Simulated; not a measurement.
**Decaying states in the gap of SrSO**

Wanted: the relaxed cell of SrSO, its band edges and its decay constants. It is built by putting S for part of the O in the SrO2 structure of space group I4/mmm, with the volume rescaled by atomic radii. The parent structure comes from the Materials Project.

Program: an electronic-structure code. Level of theory: r2SCAN DFT, plane waves, PAW files, in the first sound run; inputs show where later runs differ. Results are calculated unless marked as measured.

This is a report of a sequence of runs, with most program output left out.

The structure was built from a prototype and need not be the compound's stable phase.

### 1. Starting point

Symmetry: I4mm, No. 107, tetragonal system. Conventional cell: a = 3.738 Å, b = 3.738 Å, c = 7.050 Å, α = 90.00°, β = 90.00°, γ = 90.00°. Sr has 5 S at 2.73 to 2.76 Å and 5 O at 2.73 to 2.76 Å nearest. Nearest to S lie 1 O at 1.58 Å. Nearest to O lie 1 S at 1.58 Å and 5 Sr at 2.73 to 2.76 Å. It derives from SrO2. S for part of the O in the SrO2 structure of space group I4/mmm. Farther neighbours and most contacts between anions are not listed.

### 2. Relaxing the new crystal

The substituted atoms don't fit the parent's cell, so cell and atoms relax together. A small smearing keeps the run stable in case the gap closes on the way.

input.yaml

```yaml
crystal:
  lattice:
    - [-1.8689235183, 1.8689235183, 3.5248293405]
    - [1.8689235183, -1.8689235183, 3.5248293405]
    - [1.8689235183, 1.8689235183, -3.5248293405]
  atoms:
    - { symbol: Sr, position: [0.0, 0.0, 0.0] }
    - { symbol: S, position: [0.38787762, 0.38787762, 0.0] }
    - { symbol: O, position: [0.61212238, 0.61212238, 0.0] }
kpoints:
  mp_grid: { grid: [8, 8, 8] }
scf:
  occupations: { method: gaussian, width: 0.03 }
hamiltonian:
  xc: r2scan
output:
  forces: true
  stress: true
relax:
  f_tol: 0.02
  max_steps: 60
  cell: {}
```

On the command line:

```bash
$ dft run input.yaml --threads 2 --pin off --max-ram 4096MiB --backend cpu --events-out ev --progress --plain --runs-dir out
```

The job ended after 56 s (2 threads of Intel Xeon Platinum 8488C (Sapphire Rapids), shared host; peak memory 0.67 GiB).

The steps of the relaxation:

| step | energy less that of the first step (eV) | largest force component (eV/Å) | pressure (GPa) | volume (Å³) |
| --- | --- | --- | --- | --- |
| 1 | 0.0000 | 2.8487 | 18.72 | 49.25 |
| 2 | -0.4078 | 2.0342 | 5.74 | 56.20 |
| 3 | -0.5020 | 0.5924 | 1.39 | 58.52 |
| 4 | -0.5149 | 0.1148 | 0.07 | 59.36 |
| 5 | -0.5199 | 0.1851 | -0.28 | 59.64 |
| 6 | -0.5213 | 0.1756 | -0.37 | 59.78 |
| 7 | -0.5243 | 0.1571 | -0.41 | 59.92 |
| 8 | -0.5273 | 0.1481 | -0.44 | 60.02 |
| 9 | -0.5446 | 1.1064 | 1.10 | 60.79 |
| 10 | -0.5526 | 0.2891 | 0.57 | 59.83 |
| 11 | -0.5722 | 0.1703 | -0.33 | 61.38 |
| 12 | -0.5790 | 0.0328 | 0.12 | 62.10 |
| 13 | -0.5792 | 0.0100 | 0.04 | 62.14 |
| 14 | -0.5792 | 0.0002 | 0.00 | 62.17 |
| 15* | -0.5856 | 0.0010 | 0.14 | 62.17 |
| 16 | -0.5857 | 0.0021 | 0.03 | 62.39 |
| 17* | -0.5858 | 0.0021 | 0.03 | 62.39 |

Relaxation steps marked * repeat the geometry before them on a plane-wave basis chosen anew for their cell, so energy and pressure can jump there.

Forces are held to the 8 operations that the run works with; a distortion that breaks them can't arise in this run.

| conventional cell, symmetrised | before | after | change |
| --- | --- | --- | --- |
| a (Å) | 3.738 | 4.153 | +11.1 % |
| b (Å) | 3.738 | 4.153 | +11.1 % |
| c (Å) | 7.050 | 7.234 | +2.6 % |
| volume (Å³/atom) | 16.42 | 20.80 | +26.7 % |

The atoms that moved most (Å, as changes of fractional coordinates times the final cell):

| atom | dx | dy | dz | length |
| --- | --- | --- | --- | --- |
| Sr1 | 0.000 | 0.000 | -0.278 | 0.278 |
| O3 | 0.000 | 0.000 | 0.164 | 0.164 |
| S2 | 0.000 | 0.000 | 0.113 | 0.113 |

Final coordinates:

```xyz
3
Lattice="-2.0766 2.0766 3.6172 2.0766 -2.0766 3.6172 2.0766 2.0766 -3.6172" Properties=species:S:1:pos:R:3 pbc="T T T"
Sr    0.0000    0.0000   -0.2776
S     0.0000    0.0000    2.9194
O     0.0000    0.0000    4.5926
```

This step gave:

```yaml
free_energy: -5032.1194 eV
fermi_energy: 7.574 eV
pressure: 0.03140 GPa
```

The largest force component on a free atom ends at 0.0021 eV/Å.

### 3. Band edges

The energy window and the wavevectors of the next steps follow from the band edges, so these are searched first, off the mesh as well.

input.yaml

```yaml
crystal:
  lattice:
    - [-2.0765560749, 2.0765560749, 3.6172364186]
    - [2.0765560749, -2.0765560749, 3.6172364186]
    - [2.0765560749, 2.0765560749, -3.6172364186]
  atoms:
    - { symbol: Sr, position: [-0.0383673332, -0.0383673332, 0.0] }
    - { symbol: S, position: [0.4035464785, 0.4035464785, 0.0] }
    - { symbol: O, position: [0.6348208547, 0.6348208547, 0.0] }
kpoints:
  mp_grid: { grid: [8, 8, 8] }
  band_path: { path: [VBM, CBM], npoints: 30 }
scf:
  occupations: { method: fixed }
hamiltonian:
  xc: r2scan
output:
  eigenvalues: true
  write_potential: true
  write_density: true
  volumetric_format: npy
```

Elapsed: 9.2 s, on 2 threads; peak memory 0.59 GiB.

This step gave:

```
Fermi energy        : 6.851 eV
gap on the k-mesh   : 1.447 eV
gap on path         : 1.389 eV, by band count; negative where bands overlap
direct gap on path  : 1.628 eV
edge places on path : 0, 2.163 1/A along the path
```

Electronic bands along the path, in eV, zero at the Fermi level (highest filled level under fixed occupations); v1 is the highest filled band, c1 the lowest empty one:

| point | v4 | v3 | v2 | v1 | c1 | c2 | c3 | c4 |
| --- | --- | --- | --- | --- | --- | --- | --- | --- |
| VBM | -4.52 | -4.52 | 0.00 | 0.00 | 1.63 | 1.79 | 5.24 | 6.24 |
| halfway | -5.00 | -4.53 | -2.07 | -0.44 | 2.83 | 5.56 | 5.80 | 6.09 |
| CBM | -4.46 | -4.46 | -0.32 | -0.32 | 1.39 | 2.01 | 5.09 | 5.11 |

The searched edges give 1.39 eV, under the 1.45 eV of the mesh, which misses an edge.

### 4. Complex bands

This step: r2SCAN DFT, plane waves, PAW files; complex bands by layer matching along the plane's normal.

The same crystal is laid in a cell whose first two vectors span the (100) plane (indices of the standard conventional cell, whose axes can be ordered otherwise than in the bulk input). At fixed energy and wavevector in the plane the solver finds all kz, real and complex. A few wavevectors are listed, (0, 0), (0, -0.3646) and (0.5, 0) in units of the plane's reciprocal vectors; the slowest state needn't be among them.

input.yaml

```yaml
crystal:
  lattice:
    - [4.15311215, 0.0, 0.0]
    - [0.0, 7.234472837, 0.0]
    - [2.076556075, 3.617236419, 2.076556075]
  atoms:
    - { symbol: Sr, position: [0.0, 0.9616326668, 0.0] }
    - { symbol: S, position: [0.0, 0.4035464785, 0.0] }
    - { symbol: O, position: [0.0, 0.6348208547, 0.0] }
kpoints:
  mp_grid: { grid: [12, 12, 12] }
scf:
  occupations: { method: fixed }
hamiltonian:
  xc: r2scan
output:
  eigenvalues: true
  transmission:
    leads: [[0, 0]]
    kpoints: [[0.0, 0.0], [0.0, -0.3646], [0.5, 0.0]]
    e_range: [-1.0, 2.39]
    de: 0.06
```

Run time: 90 s. Hardware: 2 threads; peak memory 1 GiB.

Numbers from this step:

* gap on the k-mesh: 1.393 eV
* level to which the leads are filled: 0.6967 eV from the Fermi level
* decay constant at the filling level, zone centre: 0.2179 Å⁻¹
* decay constant at the filling level, slowest listed point: 0.2179 Å⁻¹

K parallel (0, 0); values up to 1.5 1/Å, a degenerate pair printed once or twice; energies at which all values exceed this have no row. Im kz of the slowest decaying states against energy, zero at the highest filled level on the SCF mesh:

| energy (eV) | decay 1 (Å⁻¹) | decay 2 (Å⁻¹) | decay 3 (Å⁻¹) | decay 4 (Å⁻¹) |
| --- | --- | --- | --- | --- |
| -1.00 | 0.177 | 0.383 | 0.495 | 0.624 |
| -0.82 | 0.221 | 0.428 | 0.493 | 0.607 |
| -0.64 | 0.248 | 0.455 | 0.491 | 0.588 |
| -0.52 | 0.261 | 0.467 | 0.489 | 0.576 |
| -0.34 | 0.276 | 0.480 | 0.486 | 0.556 |
| -0.16 | 0.285 | 0.482 | 0.489 | 0.536 |
| 0.02 | 0.0507 | 0.0820 | 0.292 | 0.476 |
| 0.20 | 0.149 | 0.243 | 0.295 | 0.467 |
| 0.32 | 0.179 | 0.295 | 0.296 | 0.455 |
| 0.50 | 0.206 | 0.295 | 0.348 | 0.431 |
| 0.68 | 0.218 | 0.292 | 0.384 | 0.402 |
| 0.86 | 0.219 | 0.287 | 0.368 | 0.409 |
| 1.04 | 0.211 | 0.281 | 0.328 | 0.427 |
| 1.16 | 0.200 | 0.275 | 0.296 | 0.436 |
| 1.34 | 0.174 | 0.240 | 0.265 | 0.436 |
| 1.52 | 0.125 | 0.167 | 0.252 | 0.408 |
| 1.70 | 0.0892 | 0.237 | 0.377 | 0.456 |
| 1.88 | 0.218 | 0.343 | 0.457 | 0.467 |
| 2.00 | 0.204 | 0.317 | 0.457 | 0.461 |
| 2.18 | 0.177 | 0.274 | 0.452 | 0.455 |
| 2.36 | 0.140 | 0.222 | 0.441 | 0.451 |

K parallel (0, 0). Table of Re kz of states that move upwards by energy, zero at the highest filled level on the SCF mesh:

| energy (eV) | channel 1 (Å⁻¹) | channel 2 (Å⁻¹) |
| --- | --- | --- |
| -1.00 | 0.646 | 1.02 |
| -0.88 | 0.748 | 1.07 |
| -0.82 | 0.795 | 1.09 |
| -0.70 | 0.882 | 1.14 |
| -0.64 | 0.924 | 1.16 |
| -0.52 | 1.01 | 1.21 |
| -0.46 | 1.05 | 1.23 |
| -0.34 | 1.13 | 1.28 |
| -0.28 | 1.17 | 1.31 |
| -0.16 | 1.27 | 1.36 |
| -0.10 | 1.32 | 1.40 |
| 0.02 | - | - |
| 0.08 | - | - |
| 0.20 | - | - |
| 0.26 | - | - |
| 0.38 | - | - |
| 0.44 | - | - |
| 0.56 | - | - |
| 0.62 | - | - |
| 0.74 | - | - |
| 0.80 | - | - |
| 0.92 | - | - |
| 0.98 | - | - |
| 1.10 | - | - |
| 1.16 | - | - |
| 1.28 | - | - |
| 1.34 | - | - |
| 1.46 | - | - |
| 1.52 | - | - |
| 1.64 | -1.47 | - |
| 1.70 | -1.40 | - |
| 1.82 | -1.46 | -1.32 |
| 1.88 | -1.42 | -1.29 |
| 2.00 | -1.37 | -1.24 |
| 2.06 | -1.35 | -1.21 |
| 2.18 | -1.32 | -1.17 |
| 2.24 | -1.30 | -1.15 |
| 2.36 | -1.27 | -1.10 |

K parallel (0, -0.3646); values up to 1.5 1/Å, a degenerate pair printed once or twice; energies at which all values exceed this have no row. Table of Im kz of the slowest decaying states by energy, zero at the highest filled level on the SCF mesh:

| energy (eV) | decay 1 (Å⁻¹) | decay 2 (Å⁻¹) | decay 3 (Å⁻¹) | decay 4 (Å⁻¹) |
| --- | --- | --- | --- | --- |
| -1.00 | 0.301 | 0.546 | 0.642 | 0.653 |
| -0.82 | 0.0277 | 0.0661 | 0.547 | 0.632 |
| -0.64 | 0.160 | 0.323 | 0.545 | 0.619 |
| -0.52 | 0.195 | 0.372 | 0.541 | 0.609 |
| -0.34 | 0.228 | 0.416 | 0.532 | 0.593 |
| -0.16 | 0.143 | 0.249 | 0.251 | 0.442 |
| 0.02 | 0.193 | 0.262 | 0.335 | 0.460 |
| 0.20 | 0.220 | 0.269 | 0.382 | 0.472 |
| 0.32 | 0.230 | 0.272 | 0.404 | 0.463 |
| 0.50 | 0.238 | 0.272 | 0.428 | 0.436 |
| 0.68 | 0.237 | 0.269 | 0.404 | 0.445 |
| 0.86 | 0.227 | 0.262 | 0.368 | 0.452 |
| 1.04 | 0.206 | 0.251 | 0.328 | 0.424 |
| 1.16 | 0.180 | 0.241 | 0.298 | 0.403 |
| 1.34 | 0.0924 | 0.221 | 0.255 | 0.369 |
| 1.52 | 0.191 | 0.214 | 0.330 | 0.470 |
| 1.70 | 0.139 | 0.171 | 0.286 | 0.469 |
| 1.88 | 0.113 | 0.238 | 0.466 | 0.469 |
| 2.00 | 0.0373 | 0.204 | 0.463 | 0.464 |
| 2.18 | 0.147 | 0.456 | 0.458 | 0.548 |
| 2.36 | 0.0559 | 0.447 | 0.451 | 0.536 |

K parallel (0, -0.3646). The Re kz of states that move upwards by energy, zero at the highest filled level on the SCF mesh:

| energy (eV) | channel 1 (Å⁻¹) | channel 2 (Å⁻¹) | channel 3 (Å⁻¹) | channel 4 (Å⁻¹) |
| --- | --- | --- | --- | --- |
| -1.00 | -0.187 | 1.08 | - | - |
| -0.88 | -0.290 | -0.0984 | 0.574 | 1.14 |
| -0.76 | 0.836 | 1.20 | - | - |
| -0.58 | 1.08 | 1.29 | - | - |
| -0.46 | 1.22 | 1.36 | - | - |
| -0.34 | 1.41 | 1.46 | - | - |
| -0.22 | - | - | - | - |
| -0.04 | - | - | - | - |
| 0.02 | - | - | - | - |
| 0.08 | - | - | - | - |
| 0.20 | - | - | - | - |
| 0.32 | - | - | - | - |
| 0.50 | - | - | - | - |
| 0.62 | - | - | - | - |
| 0.74 | - | - | - | - |
| 0.86 | - | - | - | - |
| 1.04 | - | - | - | - |
| 1.16 | - | - | - | - |
| 1.28 | - | - | - | - |
| 1.40 | -1.47 | - | - | - |
| 1.58 | -1.31 | - | - | - |
| 1.70 | -1.24 | - | - | - |
| 1.82 | -1.18 | - | - | - |
| 1.94 | -1.12 | 0.135 | - | - |
| 2.12 | -1.41 | -1.02 | 0.254 | - |
| 2.24 | -1.36 | -0.956 | 0.328 | - |
| 2.36 | -1.33 | -0.877 | 0.412 | - |

K parallel (0.5, 0); values up to 1.5 1/Å, a degenerate pair printed once or twice; energies at which all values exceed this have no row. The Im kz of the slowest decaying states by energy, zero at the highest filled level on the SCF mesh:

| energy (eV) | decay 1 (Å⁻¹) | decay 2 (Å⁻¹) | decay 3 (Å⁻¹) | decay 4 (Å⁻¹) |
| --- | --- | --- | --- | --- |
| -1.00 | 0.135 | 0.707 | 0.844 | 0.943 |
| -0.88 | 0.0435 | 0.724 | 0.839 | 0.931 |
| -0.76 | 0.740 | 0.834 | 0.921 | 0.976 |
| -0.58 | 0.760 | 0.826 | 0.911 | 0.922 |
| -0.46 | 0.770 | 0.820 | 0.883 | 0.910 |
| -0.34 | 0.776 | 0.814 | 0.843 | 0.912 |
| -0.22 | 0.211 | 0.779 | 0.798 | 0.815 |
| -0.04 | 0.354 | 0.750 | 0.780 | 0.803 |
| 0.02 | 0.383 | 0.736 | 0.779 | 0.800 |
| 0.08 | 0.407 | 0.724 | 0.778 | 0.796 |
| 0.20 | 0.446 | 0.702 | 0.774 | 0.790 |
| 0.32 | 0.475 | 0.684 | 0.769 | 0.784 |
| 0.50 | 0.506 | 0.663 | 0.759 | 0.774 |
| 0.62 | 0.522 | 0.652 | 0.752 | 0.768 |
| 0.74 | 0.534 | 0.642 | 0.743 | 0.761 |
| 0.86 | 0.545 | 0.634 | 0.734 | 0.754 |
| 1.04 | 0.557 | 0.622 | 0.718 | 0.743 |
| 1.16 | 0.563 | 0.614 | 0.707 | 0.736 |
| 1.28 | 0.568 | 0.607 | 0.694 | 0.729 |
| 1.40 | 0.572 | 0.599 | 0.681 | 0.721 |
| 1.58 | 0.575 | 0.588 | 0.661 | 0.709 |
| 1.70 | 0.576 | 0.580 | 0.646 | 0.701 |
| 1.82 | 0.572 | 0.574 | 0.632 | 0.693 |
| 1.94 | 0.564 | 0.569 | 0.620 | 0.684 |
| 2.12 | 0.550 | 0.550 | 0.608 | 0.671 |
| 2.24 | 0.530 | 0.539 | 0.604 | 0.662 |
| 2.36 | 0.505 | 0.528 | 0.601 | 0.652 |

At the listed wavevectors the last open channel is at -0.04 eV and the next at +1.40 eV on the grid. At +0.68 eV, the grid energy nearest the filling level (the middle of the gap on the SCF mesh), the slowest state at the listed wavevectors decays with κ = 0.218 Å⁻¹, its amplitude falling by e over 4.6 Å. Through 1 nm of this crystal that state's transmission falls by exp(−2 × 0.218 Å⁻¹ × 10 Å) = 0.013.

### 5. Band edges at another level, cutoff 420 eV

This step: PBEsol DFT, plane waves, PAW files.

The edges again with PBEsol, at the same atoms. Against that run the cutoff is 420 eV against 500.

input.yaml

```yaml
crystal:
  lattice:
    - [-2.0765560749, 2.0765560749, 3.6172364186]
    - [2.0765560749, -2.0765560749, 3.6172364186]
    - [2.0765560749, 2.0765560749, -3.6172364186]
  atoms:
    - { symbol: Sr, position: [-0.0383673332, -0.0383673332, 0.0] }
    - { symbol: S, position: [0.4035464785, 0.4035464785, 0.0] }
    - { symbol: O, position: [0.6348208547, 0.6348208547, 0.0] }
kpoints:
  mp_grid: { grid: [8, 8, 8] }
  band_path: { path: [VBM, CBM], npoints: 30 }
scf:
  occupations: { method: fixed }
hamiltonian:
  xc: pbesol
output:
  eigenvalues: true
```

Elapsed: 3.9 s, on 2 threads; peak memory 0.41 GiB.

This step gave:

* free energy: -4940.1822 eV
* Fermi energy: 7.011 eV
* gap on the k-mesh: 0.9168 eV
* gap on path: 0.8562 eV, by band count; negative where bands overlap
* direct gap on path: 1.101 eV

Electronic bands along the path, in eV, zero at the Fermi level (highest filled level under fixed occupations); v1 is the highest filled band, c1 the lowest empty one:

| point | v4 | v3 | v2 | v1 | c1 | c2 | c3 | c4 |
| --- | --- | --- | --- | --- | --- | --- | --- | --- |
| VBM | -4.38 | -4.38 | 0.00 | 0.00 | 1.10 | 1.29 | 4.62 | 5.34 |
| halfway | -4.87 | -4.41 | -2.10 | -0.44 | 2.32 | 5.00 | 5.20 | 5.30 |
| CBM | -4.31 | -4.31 | -0.32 | -0.32 | 0.86 | 1.52 | 4.31 | 4.47 |

The searched edges give 0.856 eV, under the 0.917 eV of the mesh, which misses an edge.

### 6. Complex bands at another level, cutoff 420 eV

This step: PBEsol DFT, plane waves, PAW files; complex bands by layer matching along the plane's normal.

The complex bands at that level, over its own gap, at (0, 0) and (0, -0.3646).

input.yaml

```yaml
crystal:
  lattice:
    - [4.15311215, 0.0, 0.0]
    - [0.0, 7.234472837, 0.0]
    - [2.076556075, 3.617236419, 2.076556075]
  atoms:
    - { symbol: Sr, position: [0.0, 0.9616326668, 0.0] }
    - { symbol: S, position: [0.0, 0.4035464785, 0.0] }
    - { symbol: O, position: [0.0, 0.6348208547, 0.0] }
kpoints:
  mp_grid: { grid: [12, 12, 12] }
scf:
  occupations: { method: fixed }
hamiltonian:
  xc: pbesol
output:
  eigenvalues: true
  transmission:
    leads: [[0, 0]]
    kpoints: [[0.0, 0.0], [0.0, -0.3646]]
    e_range: [-1.0, 1.86]
    de: 0.05
```

Run time: 41 s. Hardware: 2 threads; peak memory 0.69 GiB; 62 s of CPU time.

Numbers from this step:

```
gap on the k-mesh                                         : 0.8615 eV
level to which the leads are filled                       : 0.4308 eV from the Fermi level
decay constant at the filling level, zone centre          : 0.1755 Å⁻¹
decay constant at the filling level, slowest listed point : 0.1755 Å⁻¹
```

K parallel (0, 0); values up to 1.5 1/Å, a degenerate pair printed once or twice; energies at which all values exceed this have no row. Table of Im kz of the slowest decaying states by energy, zero at the highest filled level on the SCF mesh:

| energy (eV) | decay 1 (Å⁻¹) | decay 2 (Å⁻¹) | decay 3 (Å⁻¹) | decay 4 (Å⁻¹) |
| --- | --- | --- | --- | --- |
| -1.000 | 0.174 | 0.378 | 0.450 | 0.572 |
| -0.800 | 0.215 | 0.421 | 0.445 | 0.550 |
| -0.600 | 0.239 | 0.439 | 0.445 | 0.526 |
| -0.400 | 0.254 | 0.432 | 0.460 | 0.502 |
| -0.200 | 0.262 | 0.422 | 0.469 | 0.477 |
| 0.000 | 0.0103 | 0.0137 | 0.266 | 0.407 |
| 0.200 | 0.137 | 0.238 | 0.266 | 0.383 |
| 0.400 | 0.172 | 0.263 | 0.314 | 0.348 |
| 0.600 | 0.179 | 0.257 | 0.302 | 0.359 |
| 0.800 | 0.165 | 0.244 | 0.247 | 0.388 |
| 1.000 | 0.118 | 0.168 | 0.234 | 0.406 |
| 1.200 | 0.0902 | 0.218 | 0.371 | 0.420 |
| 1.400 | 0.196 | 0.331 | 0.427 | 0.452 |
| 1.600 | 0.167 | 0.286 | 0.430 | 0.443 |
| 1.800 | 0.125 | 0.231 | 0.429 | 0.432 |

K parallel (0, 0). The Re kz of states that move upwards by energy, zero at the highest filled level on the SCF mesh:

| energy (eV) | channel 1 (Å⁻¹) | channel 2 (Å⁻¹) |
| --- | --- | --- |
| -1.00 | 0.655 | 1.03 |
| -0.90 | 0.738 | 1.07 |
| -0.85 | 0.777 | 1.09 |
| -0.75 | 0.850 | 1.13 |
| -0.70 | 0.885 | 1.15 |
| -0.60 | 0.954 | 1.19 |
| -0.55 | 0.989 | 1.21 |
| -0.45 | 1.06 | 1.24 |
| -0.40 | 1.09 | 1.26 |
| -0.30 | 1.16 | 1.30 |
| -0.25 | 1.20 | 1.33 |
| -0.15 | 1.28 | 1.37 |
| -0.10 | 1.33 | 1.40 |
| 0.00 | - | - |
| 0.10 | - | - |
| 0.15 | - | - |
| 0.25 | - | - |
| 0.30 | - | - |
| 0.40 | - | - |
| 0.45 | - | - |
| 0.55 | - | - |
| 0.60 | - | - |
| 0.70 | - | - |
| 0.75 | - | - |
| 0.85 | - | - |
| 0.95 | - | - |
| 1.00 | - | - |
| 1.10 | - | - |
| 1.15 | -1.42 | - |
| 1.25 | -1.35 | - |
| 1.30 | -1.49 | -1.32 |
| 1.40 | -1.42 | -1.27 |
| 1.45 | -1.39 | -1.25 |
| 1.55 | -1.36 | -1.21 |
| 1.60 | -1.34 | -1.19 |
| 1.70 | -1.31 | -1.16 |
| 1.75 | -1.30 | -1.14 |
| 1.85 | -1.28 | -1.11 |

K parallel (0, -0.3646); values up to 1.5 1/Å, a degenerate pair printed once or twice; energies at which all values exceed this have no row. Im kz of the slowest decaying states against energy, zero at the highest filled level on the SCF mesh:

| energy (eV) | decay 1 (Å⁻¹) | decay 2 (Å⁻¹) | decay 3 (Å⁻¹) | decay 4 (Å⁻¹) |
| --- | --- | --- | --- | --- |
| -1.000 | 0.282 | 0.496 | 0.598 | 0.602 |
| -0.800 | 0.0753 | 0.179 | 0.494 | 0.584 |
| -0.600 | 0.167 | 0.340 | 0.486 | 0.566 |
| -0.400 | 0.206 | 0.395 | 0.472 | 0.545 |
| -0.200 | 0.120 | 0.222 | 0.226 | 0.425 |
| 0.000 | 0.173 | 0.236 | 0.322 | 0.424 |
| 0.200 | 0.194 | 0.239 | 0.373 | 0.391 |
| 0.400 | 0.194 | 0.235 | 0.351 | 0.403 |
| 0.600 | 0.171 | 0.224 | 0.305 | 0.410 |
| 0.800 | 0.0932 | 0.206 | 0.257 | 0.373 |
| 1.000 | 0.174 | 0.214 | 0.331 | 0.441 |
| 1.200 | 0.110 | 0.168 | 0.282 | 0.443 |
| 1.400 | 0.104 | 0.229 | 0.443 | 0.452 |
| 1.600 | 0.172 | 0.440 | 0.444 | 0.518 |
| 1.800 | 0.0926 | 0.435 | 0.435 | 0.505 |

K parallel (0, -0.3646). Table of Re kz of states that move upwards by energy, zero at the highest filled level on the SCF mesh:

| energy (eV) | channel 1 (Å⁻¹) | channel 2 (Å⁻¹) | channel 3 (Å⁻¹) | channel 4 (Å⁻¹) |
| --- | --- | --- | --- | --- |
| -1.000 | -0.170 | 1.09 | - | - |
| -0.800 | 0.769 | 1.19 | - | - |
| -0.600 | 1.06 | 1.29 | - | - |
| -0.400 | 1.31 | 1.41 | - | - |
| -0.200 | - | - | - | - |
| 0.000 | - | - | - | - |
| 0.200 | - | - | - | - |
| 0.400 | - | - | - | - |
| 0.600 | - | - | - | - |
| 0.800 | - | - | - | - |
| 1.000 | -1.35 | - | - | - |
| 1.200 | -1.23 | - | - | - |
| 1.400 | -1.13 | 0.131 | - | - |
| 1.600 | -1.42 | -1.03 | 0.254 | - |
| 1.800 | -1.34 | -0.912 | 0.377 | - |

At the listed wavevectors the last open channel is at -0.05 eV and the next at +0.90 eV on the grid. At +0.45 eV, the grid energy nearest the filling level (the middle of the gap on the SCF mesh), the slowest state at the listed wavevectors decays with κ = 0.175 Å⁻¹, its amplitude falling by e over 5.7 Å; the first such run, plane (100), gave 0.218 Å⁻¹ over as many of its listed wavevectors.

(Continued in part 2 of 2.)

[Logs are printed without paths, hosts, clocks, repeated set-up lines and the standing remarks that a program may print on its own settings, such as how far it seeks lower states.]

[Hosts, paths, dates, database ids (printed as entryN), source tags and the programs' standing remarks are cut or masked in the printed files.]
